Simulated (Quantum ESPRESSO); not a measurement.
# From contact to tunnelling: MgO(001) barriers between NbN(100) leads, part 3 of 4

How fast does transmission decay with width? The series: MgO(001) barriers between NbN(100) leads.

Quantum ESPRESSO 7.5; plane-wave DFT, PBE, PseudoDojo norm-conserving pseudopotentials.

So far. Step 2 (Ground state, 1 layer): The run needed 18 iterations to bring the estimated error under 1e-07 Ry; the largest force on any atom, held or free, is 3.02 eV/Å. Step 3 (Transmission with pwcond.x, 1 layer): The run is unpolarised; a magnetic state was not tried, may lie lower and would change T.

## 4. Self-consistent run, 2 layers

System of this step: 2 layers of MgO(001) between NbN(100) leads. The cell holds 28 atoms: 12 Nb, 12 N, 2 Mg and 2 O. Cell: a = 3.125 Å, b = 3.125 Å, c = 30.477 Å, α = 90.0°, β = 90.0°, γ = 90.0°. It derives from MgO. Regions: left lead, 12 atoms (6 Nb and 6 N); channel, 4 atoms (2 Mg and 2 O); right lead, 12 atoms (6 Nb and 6 N). The structure is stacked along c, and the current runs across the ab planes.

j1.scf.in

```
&control
  prefix = 'j1.scf'
  outdir = './out'
  pseudo_dir = './pseudo'
  calculation = 'scf'
  tprnfor = .true.
/
&system
  ibrav = 0
  nat = 28
  ntyp = 4
  ecutwfc = 76
  ecutrho = 304
  occupations = 'smearing'
  smearing = 'mv'
  degauss = 0.01
/
&electrons
  conv_thr = 1e-07
  mixing_beta = 0.25
  electron_maxstep = 120
  mixing_mode = 'local-TF'
/
ATOMIC_SPECIES
  Nb  92.9064  Nb.dojo-sr-pbe-0.4.1-standard.upf
  N   14.0070  N.dojo-sr-pbe-0.4.1-standard.upf
  Mg  24.3050  Mg.dojo-sr-pbe-0.4.1-standard.upf
  O   15.9990  O.dojo-sr-pbe-0.4.1-standard.upf
CELL_PARAMETERS angstrom
  3.12541197284454 0.00000000000000 0.00000000000000
  0.00000000000000 3.12541197284454 0.00000000000000
  0.00000000000000 0.00000000000000 30.47716590569399
ATOMIC_POSITIONS crystal
  Nb  0.000000000000 0.000000000000 0.000000000000
  N   0.500000000000 0.500000000000 0.000000000000
  Nb  0.500000000000 0.500000000000 0.072513304119
  N   0.000000000000 0.000000000000 0.072513304119
  Nb  0.000000000000 0.000000000000 0.145026608238
  N   0.500000000000 0.500000000000 0.145026608238
  Nb  0.500000000000 0.500000000000 0.217539912357
  N   0.000000000000 0.000000000000 0.217539912357
  Nb  0.000000000000 0.000000000000 0.290053216475
  N   0.500000000000 0.500000000000 0.290053216475
  Nb  0.500000000000 0.500000000000 0.362566520594
  N   0.000000000000 0.000000000000 0.362566520594
  Mg  0.000000000000 0.000000000000 0.431283260297
  O   0.500000000000 0.500000000000 0.431283260297
  Mg  0.500000000000 0.500000000000 0.496203435584
  O   0.000000000000 0.000000000000 0.496203435584
  Nb  0.000000000000 0.000000000000 0.564920175287
  N   0.500000000000 0.500000000000 0.564920175287
  Nb  0.500000000000 0.500000000000 0.637433479406
  N   0.000000000000 0.000000000000 0.637433479406
  Nb  0.000000000000 0.000000000000 0.709946783525
  N   0.500000000000 0.500000000000 0.709946783525
  Nb  0.500000000000 0.500000000000 0.782460087643
  N   0.000000000000 0.000000000000 0.782460087643
  Nb  0.000000000000 0.000000000000 0.854973391762
  N   0.500000000000 0.500000000000 0.854973391762
  Nb  0.500000000000 0.500000000000 0.927486695881
  N   0.000000000000 0.000000000000 0.927486695881
K_POINTS automatic
  8 8 1 0 0 0
```

Started as:

```
$ OMP_NUM_THREADS=1 mpirun -n 8 pw.x -nk 4 -in j1.scf.in > j1.scf.out
```

The program printed:

```text
[banner, memory and clock lines left out]
Program PWSCF v.7.5 starts
[...]
Message from routine setup:
[...]
number of electrons       =       248.00
     number of Kohn-Sham states=          149
     kinetic-energy cutoff     =      76.0000  Ry
     charge density cutoff     =     304.0000  Ry
[...]
number of k points=    15  Marzari-Vanderbilt smearing, width (Ry)=  0.0100
[...]
Dense  grid:   179971 G-vectors     FFT dimensions: (  36,  36, 320)
[...]
Starting wfcs are  186 randomized atomic wfcs
[...]
estimated scf accuracy    <      12.53228290 Ry
[...]
estimated scf accuracy    <       6.42380657 Ry
[...]
estimated scf accuracy    <       0.36526570 Ry
[...]
estimated scf accuracy    <       0.22896646 Ry
[...]
estimated scf accuracy    <       0.20555318 Ry
[...]
estimated scf accuracy    <       0.06602591 Ry
[...]
estimated scf accuracy    <       0.05979578 Ry
[...]
estimated scf accuracy    <       0.09225390 Ry
[...]
estimated scf accuracy    <       0.00365804 Ry
[...]
estimated scf accuracy    <       0.00072647 Ry
[...]
estimated scf accuracy    <       0.00019029 Ry
[...]
estimated scf accuracy    <       0.00018271 Ry
[...]
estimated scf accuracy    <       0.00001228 Ry
[...]
estimated scf accuracy    <       0.00004581 Ry
[...]
estimated scf accuracy    <       0.00000529 Ry
[...]
estimated scf accuracy    <       0.00000118 Ry
[...]
estimated scf accuracy    <       0.00000060 Ry
[...]
the Fermi energy is    19.3717 ev
!    total energy              =   -2049.64722547 Ry
     estimated scf accuracy    <       0.00000002 Ry
     smearing contrib. (-TS)   =      -0.00115387 Ry
     internal energy E=F+TS    =   -2049.64607160 Ry
[...]
one-electron contribution =    -214.11100635 Ry
     hartree contribution      =     269.27799714 Ry
     xc contribution           =    -436.97258877 Ry
     ewald contribution        =   -1667.84047362 Ry
     convergence has been achieved in  18 iterations
[...]
Total force =     0.233437     Total SCF correction =     0.000311
[...]
```

Elapsed: 11 min, on 8 MPI ranks of Arm Neoverse N1, shared host; peak memory 3 GiB; 88 min of CPU time.

Read from the output:

- free energy: -27886.8712 eV
- Fermi energy: 19.37 eV

## 5. The open system, 2 layers

j1.cond.in

```
&inputcond
  outdir = './out'
  prefixt = 'j1.scf'
  tran_file = 'j1.cond.dat'
  bdl = 1.4142135624
  bds = 9.7514075504
  ikind = 1
  ewind = 4.0
  epsproj = 1e-05
  nz1 = 7
  energy0 = 0.4
  denergy = -0.4
/
15
  0.00000000 0.00000000 0.01562500
  0.00000000 0.12500000 0.06250000
  0.00000000 0.25000000 0.06250000
  0.00000000 0.37500000 0.06250000
  0.00000000 0.50000000 0.03125000
  0.12500000 0.12500000 0.06250000
  0.12500000 0.25000000 0.12500000
  0.12500000 0.37500000 0.12500000
  0.12500000 0.50000000 0.06250000
  0.25000000 0.25000000 0.06250000
  0.25000000 0.37500000 0.12500000
  0.25000000 0.50000000 0.06250000
  0.37500000 0.37500000 0.06250000
  0.37500000 0.50000000 0.06250000
  0.50000000 0.50000000 0.01562500
3
```

Started as:

```
$ OMP_NUM_THREADS=1 mpirun -n 8 pwcond.x -in j1.cond.in > j1.cond.out
```

The program printed:

```text
[banner, memory and clock lines left out]
Program PWCOND v.7.5 starts

          URL

     ./out/j1.scf.save/

     IMPORTANT: XC functional enforced from input :
     Exchange-correlation= PBE
                           (   1   4   3   4   0   0   0)
     Any further DFT definition will be discarded
     Please, verify this is what you really want

     Reading collected, re-writing distributed wavefunctions

===== INPUT FILE containing all the regions =====

     GEOMETRY:

     lattice parameter (alat)  =       5.9062  a.u.
[...]
T_tot    -0.40000      0.44362E-01

Note: The following floating-point exceptions are signalling: IEEE_UNDERFLOW_FLAG
Note: The following floating-point exceptions are signalling: IEEE_UNDERFLOW_FLAG
Note: The following floating-point exceptions are signalling: IEEE_UNDERFLOW_FLAG
Note: The following floating-point exceptions are signalling: IEEE_UNDERFLOW_FLAG
Note: The following floating-point exceptions are signalling: IEEE_UNDERFLOW_FLAG
Note: The following floating-point exceptions are signalling: IEEE_UNDERFLOW_FLAG
Note: The following floating-point exceptions are signalling: IEEE_UNDERFLOW_FLAG
Note: The following floating-point exceptions are signalling: IEEE_UNDERFLOW_FLAG
```

Run time: 2.7 min. Hardware: 8 MPI ranks; peak memory 0.67 GiB.

Read from the output:

| Property | Result |
| --- | --- |
| transmission at the Fermi level, one spin | 0.04059 |
| conductance | 0.04059 G₀ |

Per spin; mean over the k mesh across the current. Transmission, zone mean against energy, zero at the Fermi level:

```
energy (eV)  transmission, zone mean
     -0.400                   0.0222
      0.000                   0.0406
      0.400                    0.130
```

The run is unpolarised; a magnetic state was not tried, may lie lower and would change T.

T goes from 0.509 to 0.0406, a factor of 13.

## 6. Ground state, 3 layers

System of this step: 3 layers of MgO(001) between NbN(100) leads. The cell holds 32 atoms: 13 Nb, 13 N, 3 Mg and 3 O. Its edges and angles: a = 3.125 Å, b = 3.125 Å, c = 34.666 Å, α = 90.0°, β = 90.0°, γ = 90.0°. It derives from MgO. Regions: left lead, 12 atoms (6 Nb and 6 N); channel, 8 atoms (3 Mg, 3 O, 1 Nb and 1 N); right lead, 12 atoms (6 Nb and 6 N). The structure is stacked along c, and the current runs across the ab planes.

j2.scf.in

```
&control
  prefix = 'j2.scf'
  outdir = './out'
  pseudo_dir = './pseudo'
  calculation = 'scf'
  tprnfor = .true.
/
&system
  ibrav = 0
  nat = 32
  ntyp = 4
  ecutwfc = 76
  ecutrho = 304
  occupations = 'smearing'
  smearing = 'mv'
  degauss = 0.01
/
&electrons
  conv_thr = 1e-07
  mixing_beta = 0.25
  electron_maxstep = 120
  mixing_mode = 'local-TF'
/
ATOMIC_SPECIES
  Nb  92.9064  Nb.dojo-sr-pbe-0.4.1-standard.upf
  N   14.0070  N.dojo-sr-pbe-0.4.1-standard.upf
  Mg  24.3050  Mg.dojo-sr-pbe-0.4.1-standard.upf
  O   15.9990  O.dojo-sr-pbe-0.4.1-standard.upf
CELL_PARAMETERS angstrom
  3.12541197284454 0.00000000000000 0.00000000000000
  0.00000000000000 3.12541197284454 0.00000000000000
  0.00000000000000 0.00000000000000 34.66574885854098
ATOMIC_POSITIONS crystal
  Nb  0.000000000000 0.000000000000 0.000000000000
  N   0.500000000000 0.500000000000 0.000000000000
  Nb  0.500000000000 0.500000000000 0.063751687841
  N   0.000000000000 0.000000000000 0.063751687841
  Nb  0.000000000000 0.000000000000 0.127503375682
  N   0.500000000000 0.500000000000 0.127503375682
  Nb  0.500000000000 0.500000000000 0.191255063523
  N   0.000000000000 0.000000000000 0.191255063523
  Nb  0.000000000000 0.000000000000 0.255006751364
  N   0.500000000000 0.500000000000 0.255006751364
  Nb  0.500000000000 0.500000000000 0.318758439204
  N   0.000000000000 0.000000000000 0.318758439204
  Mg  0.000000000000 0.000000000000 0.379172292803
  O   0.500000000000 0.500000000000 0.379172292803
  Mg  0.500000000000 0.500000000000 0.436248312159
  O   0.000000000000 0.000000000000 0.436248312159
  Mg  0.000000000000 0.000000000000 0.493324331515
  O   0.500000000000 0.500000000000 0.493324331515
  Nb  0.500000000000 0.500000000000 0.553738185114
  N   0.000000000000 0.000000000000 0.553738185114
  Nb  0.000000000000 0.000000000000 0.617489872955
  N   0.500000000000 0.500000000000 0.617489872955
  Nb  0.500000000000 0.500000000000 0.681241560796
  N   0.000000000000 0.000000000000 0.681241560796
  Nb  0.000000000000 0.000000000000 0.744993248636
  N   0.500000000000 0.500000000000 0.744993248636
  Nb  0.500000000000 0.500000000000 0.808744936477
  N   0.000000000000 0.000000000000 0.808744936477
  Nb  0.000000000000 0.000000000000 0.872496624318
  N   0.500000000000 0.500000000000 0.872496624318
  Nb  0.500000000000 0.500000000000 0.936248312159
  N   0.000000000000 0.000000000000 0.936248312159
K_POINTS automatic
  8 8 1 0 0 0
```

Started as:

```
$ OMP_NUM_THREADS=1 mpirun -n 8 pw.x -nk 4 -in j2.scf.in > j2.scf.out
```

The program printed:

```text
[banner, memory and clock lines left out]
Program PWSCF v.7.5 starts
[...]
Message from routine setup:
[...]
number of electrons       =       282.00
     number of Kohn-Sham states=          169
     kinetic-energy cutoff     =      76.0000  Ry
     charge density cutoff     =     304.0000  Ry
[...]
number of k points=    15  Marzari-Vanderbilt smearing, width (Ry)=  0.0100
[...]
Dense  grid:   204671 G-vectors     FFT dimensions: (  36,  36, 375)
[...]
Starting wfcs are  209 randomized atomic wfcs
[...]
estimated scf accuracy    <      14.21399459 Ry
[...]
estimated scf accuracy    <       7.35436256 Ry
[...]
estimated scf accuracy    <       0.41767317 Ry
[...]
estimated scf accuracy    <       0.28802445 Ry
[...]
estimated scf accuracy    <       0.29279701 Ry
[...]
estimated scf accuracy    <       0.06205309 Ry
[...]
estimated scf accuracy    <       0.07754417 Ry
[...]
estimated scf accuracy    <       0.12739754 Ry
[...]
estimated scf accuracy    <       0.01749280 Ry
[...]
estimated scf accuracy    <       0.00962115 Ry
[...]
estimated scf accuracy    <       0.00156308 Ry
[...]
estimated scf accuracy    <       0.00079250 Ry
[...]
estimated scf accuracy    <       0.00079761 Ry
[...]
estimated scf accuracy    <       0.00004767 Ry
[...]
estimated scf accuracy    <       0.00021551 Ry
[...]
estimated scf accuracy    <       0.00000463 Ry
[...]
estimated scf accuracy    <       0.00000375 Ry
[...]
estimated scf accuracy    <       0.00000110 Ry
[...]
estimated scf accuracy    <       0.00000037 Ry
[...]
estimated scf accuracy    <       0.00000016 Ry
[...]
the Fermi energy is    19.0607 ev
!    total energy              =   -2347.20251435 Ry
     estimated scf accuracy    <       0.00000002 Ry
     smearing contrib. (-TS)   =      -0.00295596 Ry
     internal energy E=F+TS    =   -2347.19955839 Ry
[...]
one-electron contribution =    -296.05226330 Ry
     hartree contribution      =     327.14741938 Ry
     xc contribution           =    -493.78509368 Ry
     ewald contribution        =   -1884.50962079 Ry
     convergence has been achieved in  21 iterations
[...]
Total force =     0.222962     Total SCF correction =     0.000487
[...]
```

Elapsed: 17 min, on 8 MPI ranks; peak memory 3.8 GiB; 2.3 h of CPU time.

Read from the output:

```
free energy  : -31935.3171 eV
Fermi energy : 19.06 eV
```

## 7. The open system, 3 layers

j2.cond.in, as its differences from j1.cond.in of step 5:

```diff
@@ -2,6 +2,6 @@
   outdir = './out'
-  prefixt = 'j1.scf'
-  tran_file = 'j1.cond.dat'
+  prefixt = 'j2.scf'
+  tran_file = 'j2.cond.dat'
   bdl = 1.4142135624
-  bds = 9.7514075504
+  bds = 11.0915774180
   ikind = 1
```

Started as:

```
$ OMP_NUM_THREADS=1 mpirun -n 8 pwcond.x -in j2.cond.in > j2.cond.out
```

The program printed:

```text
[banner, memory and clock lines left out]
Program PWCOND v.7.5 starts

          URL

     ./out/j2.scf.save/

     IMPORTANT: XC functional enforced from input :
     Exchange-correlation= PBE
                           (   1   4   3   4   0   0   0)
     Any further DFT definition will be discarded
     Please, verify this is what you really want

     Reading collected, re-writing distributed wavefunctions

===== INPUT FILE containing all the regions =====

     GEOMETRY:

     lattice parameter (alat)  =       5.9062  a.u.
[...]
T_tot    -0.40000      0.74663E-02

Note: The following floating-point exceptions are signalling: IEEE_UNDERFLOW_FLAG
Note: The following floating-point exceptions are signalling: IEEE_UNDERFLOW_FLAG
Note: The following floating-point exceptions are signalling: IEEE_UNDERFLOW_FLAG
Note: The following floating-point exceptions are signalling: IEEE_UNDERFLOW_FLAG
Note: The following floating-point exceptions are signalling: IEEE_UNDERFLOW_FLAG
Note: The following floating-point exceptions are signalling: IEEE_UNDERFLOW_FLAG
Note: The following floating-point exceptions are signalling: IEEE_UNDERFLOW_FLAG
Note: The following floating-point exceptions are signalling: IEEE_UNDERFLOW_FLAG
```

Wall time 3.6 min (8 MPI ranks); peak memory 0.73 GiB.

Numbers from this step:

```
lead channels at the Fermi level, one spin : 1.969
transmission at the Fermi level, one spin  : 0.02105
conductance                                : 0.02105 G₀
```

Per spin; mean over the k mesh across the current. Transmission, zone mean against energy, zero at the Fermi level:

```
energy (eV)  transmission, zone mean
     -0.400                  0.00373
      0.000                   0.0211
      0.400                   0.0948
```

At 0.000 eV; k in fractions of b1, b2. Transmission by k point:

```
   k1     k2   weight         t  channels
    0      0  0.01562    0.9967         4
    0  0.125   0.0625   0.02765         2
    0   0.25   0.0625   0.01719         2
    0  0.375   0.0625   0.01837         3
    0    0.5  0.03125         0         0
0.125  0.125   0.0625  0.009223         2
0.125   0.25    0.125   8.38e-4         2
0.125  0.375    0.125   3.40e-4         2
0.125    0.5   0.0625  0.001911         2
 0.25   0.25   0.0625  0.001265         3
 0.25  0.375    0.125   0.00175         2
 0.25    0.5   0.0625   0.00115         2
0.375  0.375   0.0625  0.003359         2
0.375    0.5   0.0625         0         0
  0.5    0.5  0.01562  0.006745         2
```

The run is unpolarised; a magnetic state was not tried, may lie lower and would change T.

T goes from 0.0406 to 0.0211, a factor of 1.9.

## 8. Self-consistent run, 4 layers

System of this step: 4 layers of MgO(001) between NbN(100) leads. The cell holds 32 atoms: 12 Nb, 12 N, 4 Mg and 4 O. Cell: a = 3.125 Å, b = 3.125 Å, c = 34.434 Å, α = 90.0°, β = 90.0°, γ = 90.0°. It derives from MgO. Regions: left lead, 12 atoms (6 Nb and 6 N); channel, 8 atoms (4 Mg and 4 O); right lead, 12 atoms (6 Nb and 6 N). The structure is stacked along c, and the current runs across the ab planes.

j3.scf.in

```
&control
  prefix = 'j3.scf'
  outdir = './out'
  pseudo_dir = './pseudo'
  calculation = 'scf'
  tprnfor = .true.
/
&system
  ibrav = 0
  nat = 32
  ntyp = 4
  ecutwfc = 76
  ecutrho = 304
  occupations = 'smearing'
  smearing = 'mv'
  degauss = 0.01
/
&electrons
  conv_thr = 1e-07
  mixing_beta = 0.25
  electron_maxstep = 120
  mixing_mode = 'local-TF'
/
ATOMIC_SPECIES
  Nb  92.9064  Nb.dojo-sr-pbe-0.4.1-standard.upf
  N   14.0070  N.dojo-sr-pbe-0.4.1-standard.upf
  Mg  24.3050  Mg.dojo-sr-pbe-0.4.1-standard.upf
  O   15.9990  O.dojo-sr-pbe-0.4.1-standard.upf
CELL_PARAMETERS angstrom
  3.12541197284454 0.00000000000000 0.00000000000000
  0.00000000000000 3.12541197284454 0.00000000000000
  0.00000000000000 0.00000000000000 34.43433181138797
ATOMIC_POSITIONS crystal
  Nb  0.000000000000 0.000000000000 0.000000000000
  N   0.500000000000 0.500000000000 0.000000000000
  Nb  0.500000000000 0.500000000000 0.064180133133
  N   0.000000000000 0.000000000000 0.064180133133
  Nb  0.000000000000 0.000000000000 0.128360266266
  N   0.500000000000 0.500000000000 0.128360266266
  Nb  0.500000000000 0.500000000000 0.192540399399
  N   0.000000000000 0.000000000000 0.192540399399
  Nb  0.000000000000 0.000000000000 0.256720532532
  N   0.500000000000 0.500000000000 0.256720532532
  Nb  0.500000000000 0.500000000000 0.320900665665
  N   0.000000000000 0.000000000000 0.320900665665
  Mg  0.000000000000 0.000000000000 0.381720532532
  O   0.500000000000 0.500000000000 0.381720532532
  Mg  0.500000000000 0.500000000000 0.439180133133
  O   0.000000000000 0.000000000000 0.439180133133
  Mg  0.000000000000 0.000000000000 0.496639733734
  O   0.500000000000 0.500000000000 0.496639733734
  Mg  0.500000000000 0.500000000000 0.554099334335
  O   0.000000000000 0.000000000000 0.554099334335
  Nb  0.000000000000 0.000000000000 0.614919201202
  N   0.500000000000 0.500000000000 0.614919201202
  Nb  0.500000000000 0.500000000000 0.679099334335
  N   0.000000000000 0.000000000000 0.679099334335
  Nb  0.000000000000 0.000000000000 0.743279467468
  N   0.500000000000 0.500000000000 0.743279467468
  Nb  0.500000000000 0.500000000000 0.807459600601
  N   0.000000000000 0.000000000000 0.807459600601
  Nb  0.000000000000 0.000000000000 0.871639733734
  N   0.500000000000 0.500000000000 0.871639733734
  Nb  0.500000000000 0.500000000000 0.935819866867
  N   0.000000000000 0.000000000000 0.935819866867
K_POINTS automatic
  8 8 1 0 0 0
```

Started as:

```
$ OMP_NUM_THREADS=1 mpirun -n 8 pw.x -nk 4 -in j3.scf.in > j3.scf.out
```

The program printed:

```text
[banner, memory and clock lines left out]
Program PWSCF v.7.5 starts
[...]
Message from routine setup:
[...]
number of electrons       =       280.00
     number of Kohn-Sham states=          168
     kinetic-energy cutoff     =      76.0000  Ry
     charge density cutoff     =     304.0000  Ry
[...]
number of k points=    15  Marzari-Vanderbilt smearing, width (Ry)=  0.0100
[...]
Dense  grid:   203213 G-vectors     FFT dimensions: (  36,  36, 375)
[...]
Starting wfcs are  204 randomized atomic wfcs
[...]
estimated scf accuracy    <      13.61105323 Ry
[...]
estimated scf accuracy    <       6.96828166 Ry
[...]
estimated scf accuracy    <       0.40076935 Ry
[...]
estimated scf accuracy    <       0.26801423 Ry
[...]
estimated scf accuracy    <       0.22428454 Ry
[...]
estimated scf accuracy    <       0.08725898 Ry
[...]
estimated scf accuracy    <       0.10011061 Ry
[...]
estimated scf accuracy    <       0.17708707 Ry
[...]
estimated scf accuracy    <       0.01646447 Ry
[...]
estimated scf accuracy    <       0.03654890 Ry
[...]
estimated scf accuracy    <       0.01388413 Ry
[...]
estimated scf accuracy    <       0.00168300 Ry
[...]
estimated scf accuracy    <       0.00077323 Ry
[...]
estimated scf accuracy    <       0.00066963 Ry
[...]
estimated scf accuracy    <       0.00017792 Ry
[...]
estimated scf accuracy    <       0.00001459 Ry
[...]
estimated scf accuracy    <       0.00001107 Ry
[...]
estimated scf accuracy    <       0.00001323 Ry
[...]
estimated scf accuracy    <       0.00000354 Ry
[...]
estimated scf accuracy    <       0.00000053 Ry
[...]
estimated scf accuracy    <       0.00000017 Ry
[...]
the Fermi energy is    18.5774 ev
!    total energy              =   -2353.83759116 Ry
     estimated scf accuracy    <       0.00000001 Ry
     smearing contrib. (-TS)   =      -0.00081739 Ry
     internal energy E=F+TS    =   -2353.83677377 Ry
[...]
one-electron contribution =    -367.89026066 Ry
     hartree contribution      =     354.27012380 Ry
     xc contribution           =    -485.92295455 Ry
     ewald contribution        =   -1854.29368236 Ry
     convergence has been achieved in  22 iterations
[...]
Total force =     0.228402     Total SCF correction =     0.000361
[...]
```

Wall time 19 min (8 MPI ranks); peak memory 3.7 GiB.

Numbers from this step:

* free energy: -32025.5919 eV
* Fermi energy: 18.58 eV

[end of part 3 of 4]

[Logs are printed without paths, hosts, clocks, repeated set-up lines and the standing remarks that a program may print on its own settings, such as how far it seeks lower states.]

[Hosts, paths, dates, database ids (printed as entryN), source tags and the programs' standing remarks are cut or masked in the printed files.]

[Maps of the electrostatic potential energy from the unnamed code leave out the sawtooth potential of an applied field or a dipole correction, so their vacuum need not be flat; planar profiles and work functions include it.]
